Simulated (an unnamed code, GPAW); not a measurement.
# 1T-VSSe monolayer in an electric field, part 2 of 3

How does 1T-VSSe monolayer screen a perpendicular field?

GPAW 26.7.0 and the unnamed code; unnamed-code plane waves; layer without images along its normal, relaxation of atoms and in-plane cell; PAW set soft_1 (the session's first sound run).

So far. Step 2 (Relaxation): The relaxation lowered the energy of the cell by 0.293 eV.

### Step 3. The slab's potential

With the geometry fixed, the planar mean of the potential gives the vacuum level on each side.

This step: GPAW, PAW setups; slab in vacuum (GPAW 26.7.0).

The cell differs from the one that the last finished run ended in (c 30.532 → 17.031 Å).

The input, run.py:

```python
import json
import numpy as np
from ase import Atoms
from gpaw import GPAW, PW

slab = Atoms(
    ['Se', 'V', 'S'],
    positions=[
        [1.63795, 0.94567, 7.00000],
        [0.00000, -0.00000, 8.64045],
        [0.00000, 1.89134, 10.03086]],
    cell=[[3.2759, 0.0, 0.0], [-1.63795, 2.83701, 0.0], [0.0, 0.0, 17.0309]],
    pbc=[True, True, False],
    magmoms=[0.0, 1.0, 0.0])

slab.calc = GPAW(mode=PW(400), xc='PBE', kpts={'size': (12, 12, 1), 'gamma': True},
                 occupations={'name': 'fermi-dirac', 'width': 0.05}, nbands='160%',
                 convergence={'density': 1e-05}, maxiter=200,
                 poissonsolver={'dipolelayer': 'xy'},
                 symmetry={'tolerance': 1e-3}, txt='slab.txt')
result = {}
energy = slab.get_potential_energy()
fermi = slab.calc.get_fermi_level()
v = slab.calc.get_electrostatic_potential().mean((0, 1)) - fermi
n = slab.calc.get_pseudo_density().mean((0, 1))
L = slab.cell[2, 2]
z = np.arange(len(v)) * L / len(v)
low, high = slab.positions[:, 2].min(), slab.positions[:, 2].max()
below, above = np.interp([low - 4.8, high + 4.8], z, v)
slopes = [np.interp(x, z, np.gradient(v, z)) for x in (low - 4.8, high + 4.8)]
eps = np.array([[slab.calc.get_eigenvalues(k, s) for k in range(len(slab.calc.get_ibz_k_points()))]
                for s in range(slab.calc.get_number_of_spins())]) - fermi
top, bottom = eps[eps < 0].max(), eps[eps > 0].min()
dipole = slab.get_dipole_moment()[2]
print(f'energy {energy:.4f} eV, Fermi level {fermi:.4f} eV, dipole {dipole:.5f} e A')
print(f'potential 4.8 A off the faces, from the Fermi level: lower {below:.4f} eV, upper {above:.4f} eV')
print(f'slope of the potential there: lower {slopes[0]:.5f}, upper {slopes[1]:.5f} eV/A')
print(f'nearest levels on the mesh: {top:.4f} and {bottom:.4f} eV')
print('magnetic moment', round(slab.get_magnetic_moment(), 3))
result.update(energy=energy, fermi=fermi, dipole=dipole, below=below, above=above, slopes=slopes, edges=[top, bottom],
              z=z.tolist(), v=v.tolist(), n=n.tolist(), positions=slab.positions.tolist(),
              forces=slab.get_forces(apply_constraint=False).tolist(), moments=slab.get_magnetic_moments().tolist())
json.dump(result, open('result.json', 'w'))
```

Launch:

```sh
$ OMP_NUM_THREADS=1 OPENBLAS_NUM_THREADS=1 python run.py
```

The program printed:

```text
energy -18.3910 eV, Fermi level -0.9251 eV, dipole -0.02503 e A
potential 4.8 A off the faces, from the Fermi level: lower 4.9680 eV, upper 5.4567 eV
slope of the potential there: lower -0.00011, upper 0.00007 eV/A
nearest levels on the mesh: -0.0976 and 0.0282 eV
magnetic moment 0.704
```

This step gave:

```yaml
dipole_along_the_normal: -0.02503 e·Å
levels_nearest_the_fermi_level_on_the_mesh: -0.09764, 0.02821 eV from the Fermi level
upper_work_function: 5.457 eV
lower_work_function: 4.968 eV
site_moments: -0.04475, 0.6873, -0.01500 μB
sum_of_the_site_moments: 0.6276 μB
```

Table of electrostatic potential energy of an electron (without an applied field's), less the Fermi level, planar mean by z:

z (Å), electrostatic potential energy of an electron (without an applied field's), less the Fermi level, planar mean (eV) and a bar from the least value:
```
      0.0        5.2 ##############################
      0.5        5.0 #############################
      1.0        5.0 #############################
      1.5        5.0 #############################
      2.0        5.0 #############################
      2.5        5.0 #############################
      3.0        5.0 #############################
      3.5        5.0 #############################
      4.0        5.0 #############################
      4.5        4.9 #############################
      5.0        4.8 #############################
      5.5        4.4 #############################
      6.0        2.2 ##########################
      6.5       -6.5 ################
      7.0      -20.8 
      7.5       -8.3 ##############
      8.0       -5.1 ##################
      8.5      -13.1 #########
      9.0       -9.8 #############
      9.5       -7.2 ################
     10.0      -17.7 ####
     10.5       -4.8 ##################
     11.0        3.2 ###########################
     11.5        5.0 #############################
     12.0        5.4 ##############################
     12.5        5.4 ##############################
     13.0        5.5 ##############################
     13.5        5.5 ##############################
     14.0        5.5 ##############################
     14.5        5.5 ##############################
     15.0        5.5 ##############################
     15.5        5.5 ##############################
     16.0        5.5 ##############################
     16.5        5.5 ##############################
```

Table of pseudo valence density, planar mean by z:

```csv
z (Å),"pseudo valence density, planar mean (e/Å³)"
0.00,-1.8e-6
0.64,1.9e-6
1.06,2.0e-6
1.70,0
2.34,4.9e-6
2.98,1.5e-5
3.41,5.7e-5
4.04,3.9e-4
4.68,0.00259
5.32,0.0180
5.75,0.0647
6.39,0.317
7.03,0.217
7.45,0.455
8.09,0.488
8.73,1.56
9.37,0.477
9.79,0.466
10.43,0.381
11.07,0.0987
11.50,0.0260
12.13,0.00331
12.77,4.4e-4
13.41,6.3e-5
13.84,1.8e-5
14.48,0
15.11,2.0e-6
15.75,0
16.18,-1.6e-6
16.82,1.8e-6
```

Site moment by atom:

```csv
atom,site moment (μB)
Se1,-0.045
V2,0.687
S3,-0.015
```

Force by atom:

```csv
atom,x (eV/Å),y (eV/Å),z (eV/Å),size
Se1,0.0000,0.0000,-0.0634,0.0634
V2,0.0000,0.0000,-0.0265,0.0265
S3,0.0000,0.0000,0.0900,0.0900
```

The potential is flat to 1.1e-4 eV/Å where it is read, so the vacuum is wide enough. The geometry is the other program's minimum; here the largest force on a free atom is 0.090 eV/Å.

### Step 4. Field on

A uniform field along the normal polarises the slab; the atoms stay fixed, so this is the electronic response alone.

Edit run.py of step 3 so:

```diff
@@ -4,2 +4,3 @@
 from gpaw import GPAW, PW
+from gpaw.external import ConstantElectricField
 
@@ -19,2 +20,3 @@
                  poissonsolver={'dipolelayer': 'xy'},
+                 external=ConstantElectricField(-0.2, [0, 0, 1]),
                  symmetry={'tolerance': 1e-3}, txt='slab.txt')
```

The program printed:

```text
energy -18.4013 eV, Fermi level -0.9185 eV, dipole -0.07824 e A
potential 4.8 A off the faces, from the Fermi level: lower 4.4400 eV, upper 5.9635 eV
slope of the potential there: lower -0.00007, upper 0.00010 eV/A
nearest levels on the mesh: -0.1000 and 0.0257 eV
magnetic moment 0.702
```

Numbers from this step:

```yaml
dipole_along_the_normal: -0.07824 e·Å
levels_nearest_the_fermi_level_on_the_mesh: -0.1000, 0.02574 eV from the Fermi level
site_moments: -0.04464, 0.6858, -0.01569 μB
sum_of_the_site_moments: 0.6254 μB
potential_below_the_slab_the_applied_field_s_own_ramp_left_out: 4.440 eV from the Fermi level
potential_above_the_slab_the_applied_field_s_own_ramp_left_out: 5.963 eV from the Fermi level
```

Electrostatic potential energy of an electron (without an applied field's), less the Fermi level, planar mean against z:

z (Å), electrostatic potential energy of an electron (without an applied field's), less the Fermi level, planar mean (eV) and a bar from the least value:
```
      0.0        5.2 #############################
      0.5        4.4 ############################
      1.0        4.4 ############################
      1.5        4.4 ############################
      2.0        4.4 ############################
      2.5        4.4 ############################
      3.0        4.4 ############################
      3.5        4.4 ############################
      4.0        4.4 ############################
      4.5        4.4 ############################
      5.0        4.3 ############################
      5.5        3.9 ############################
      6.0        1.7 #########################
      6.5       -6.9 ################
      7.0      -21.1 
      7.5       -8.5 ##############
      8.0       -5.2 ##################
      8.5      -13.1 #########
      9.0       -9.7 #############
      9.5       -7.0 ################
     10.0      -17.4 ####
     10.5       -4.4 ###################
     11.0        3.6 ###########################
     11.5        5.5 #############################
     12.0        5.9 ##############################
     12.5        5.9 ##############################
     13.0        6.0 ##############################
     13.5        6.0 ##############################
     14.0        6.0 ##############################
     14.5        6.0 ##############################
     15.0        6.0 ##############################
     15.5        6.0 ##############################
     16.0        6.0 ##############################
     16.5        6.0 ##############################
```

Force by atom:

```csv
atom,x (eV/Å),y (eV/Å),z (eV/Å),size
Se1,0.000,0.000,-0.063,0.063
V2,0.000,0.000,-0.042,0.042
S3,0.000,0.000,0.105,0.105
```

The dipole is now -0.0782 e Å, against -0.025 in the run without a field.

### Step 5. Field on

Edit run.py of step 4 so:

```diff
@@ -20,3 +20,3 @@
                  poissonsolver={'dipolelayer': 'xy'},
-                 external=ConstantElectricField(-0.2, [0, 0, 1]),
+                 external=ConstantElectricField(-0.1, [0, 0, 1]),
                  symmetry={'tolerance': 1e-3}, txt='slab.txt')
```

The program printed:

```text
energy -18.3948 eV, Fermi level -0.9214 eV, dipole -0.05167 e A
potential 4.8 A off the faces, from the Fermi level: lower 4.7034 eV, upper 5.7095 eV
slope of the potential there: lower -0.00009, upper 0.00008 eV/A
nearest levels on the mesh: -0.1015 and 0.0274 eV
magnetic moment 0.703
```

Numbers from this step:

| Item | Value |
| --- | --- |
| dipole along the normal | -0.05167 e·Å |
| levels nearest the Fermi level on the mesh | -0.1015, 0.02740 eV from the Fermi level |
| site moments | -0.04470, 0.6866, -0.01535 μB |
| sum of the site moments | 0.6266 μB |
| potential below the slab, the applied field's own ramp left out | 4.703 eV from the Fermi level |
| potential above the slab, the applied field's own ramp left out | 5.709 eV from the Fermi level |

Electrostatic potential energy of an electron (without an applied field's), less the Fermi level, planar mean against z:

z (Å), electrostatic potential energy of an electron (without an applied field's), less the Fermi level, planar mean (eV) and a bar from the least value:
```
        0        5.2 #############################
        1        4.7 #############################
        2        4.7 #############################
        3        4.7 #############################
        4        4.7 #############################
        5        4.6 #############################
        6        2.0 ##########################
        7      -21.0 
        8       -5.2 ##################
        9       -9.8 #############
       10      -17.5 ####
       11        3.4 ###########################
       12        5.6 ##############################
       13        5.7 ##############################
       14        5.7 ##############################
       15        5.7 ##############################
       16        5.7 ##############################
```

Force by atom:

```csv
atom,x (eV/Å),y (eV/Å),z (eV/Å),size
Se1,0.0000,-0.0002,-0.0631,0.0631
V2,0.0000,0.0000,-0.0341,0.0341
S3,0.0000,0.0002,0.0971,0.0971
```

The dipole is now -0.0517 e Å, against -0.025 in the run without a field.

### Step 6. In a field

Edit run.py of step 5 so:

```diff
@@ -20,3 +20,3 @@
                  poissonsolver={'dipolelayer': 'xy'},
-                 external=ConstantElectricField(-0.1, [0, 0, 1]),
+                 external=ConstantElectricField(-0.05, [0, 0, 1]),
                  symmetry={'tolerance': 1e-3}, txt='slab.txt')
```

The program printed:

```text
energy -18.3925 eV, Fermi level -0.9232 eV, dipole -0.03838 e A
potential 4.8 A off the faces, from the Fermi level: lower 4.8356 eV, upper 5.5829 eV
slope of the potential there: lower -0.00010, upper 0.00007 eV/A
nearest levels on the mesh: -0.1000 and 0.0279 eV
magnetic moment 0.704
```

Table of electrostatic potential energy of an electron (without an applied field's), less the Fermi level, planar mean by z:

z (Å), electrostatic potential energy of an electron (without an applied field's), less the Fermi level, planar mean (eV) and a bar from the least value:
```
        0        5.2 ##############################
        1        4.8 #############################
        2        4.8 #############################
        3        4.8 #############################
        4        4.8 #############################
        5        4.7 #############################
        6        2.1 ##########################
        7      -20.9 
        8       -5.2 ##################
        9       -9.8 #############
       10      -17.6 ####
       11        3.3 ###########################
       12        5.5 ##############################
       13        5.6 ##############################
       14        5.6 ##############################
       15        5.6 ##############################
       16        5.6 ##############################
```

### Step 7. Field on

Edit run.py of step 6 so:

```diff
@@ -20,3 +20,3 @@
                  poissonsolver={'dipolelayer': 'xy'},
-                 external=ConstantElectricField(-0.05, [0, 0, 1]),
+                 external=ConstantElectricField(0.05, [0, 0, 1]),
                  symmetry={'tolerance': 1e-3}, txt='slab.txt')
```

The program printed:

```text
energy -18.3900 eV, Fermi level -0.9272 eV, dipole -0.01180 e A
potential 4.8 A off the faces, from the Fermi level: lower 5.1008 eV, upper 5.3306 eV
slope of the potential there: lower -0.00012, upper 0.00006 eV/A
nearest levels on the mesh: -0.0955 and 0.0285 eV
magnetic moment 0.705
```

Table of electrostatic potential energy of an electron (without an applied field's), less the Fermi level, planar mean by z:

z (Å), electrostatic potential energy of an electron (without an applied field's), less the Fermi level, planar mean (eV) and a bar from the least value:
```
        0        5.2 ##############################
        1        5.1 ##############################
        2        5.1 ##############################
        3        5.1 ##############################
        4        5.1 ##############################
        5        5.0 ##############################
        6        2.3 ###########################
        7      -20.7 
        8       -5.1 ##################
        9       -9.9 #############
       10      -17.7 ###
       11        3.1 ###########################
       12        5.2 ##############################
       13        5.3 ##############################
       14        5.3 ##############################
       15        5.3 ##############################
       16        5.3 ##############################
```

### Step 8. Field on

Edit run.py of step 7 so:

```diff
@@ -20,3 +20,3 @@
                  poissonsolver={'dipolelayer': 'xy'},
-                 external=ConstantElectricField(0.05, [0, 0, 1]),
+                 external=ConstantElectricField(0.1, [0, 0, 1]),
                  symmetry={'tolerance': 1e-3}, txt='slab.txt')
```

The program printed:

```text
energy -18.3898 eV, Fermi level -0.9295 eV, dipole 0.00150 e A
potential 4.8 A off the faces, from the Fermi level: lower 5.2339 eV, upper 5.2047 eV
slope of the potential there: lower -0.00014, upper 0.00005 eV/A
nearest levels on the mesh: -0.0932 and 0.0288 eV
magnetic moment 0.706
```

The dipole is now 0.00150 e Å, against -0.025 in the run without a field.

(Continued in part 3 of 3.)

[Logs are printed without paths, hosts, clocks, repeated set-up lines and the standing remarks that a program may print on its own settings, such as how far it seeks lower states.]

[Hosts, paths, dates, database ids (printed as entryN), source tags and the programs' standing remarks are cut or masked in the printed files.]
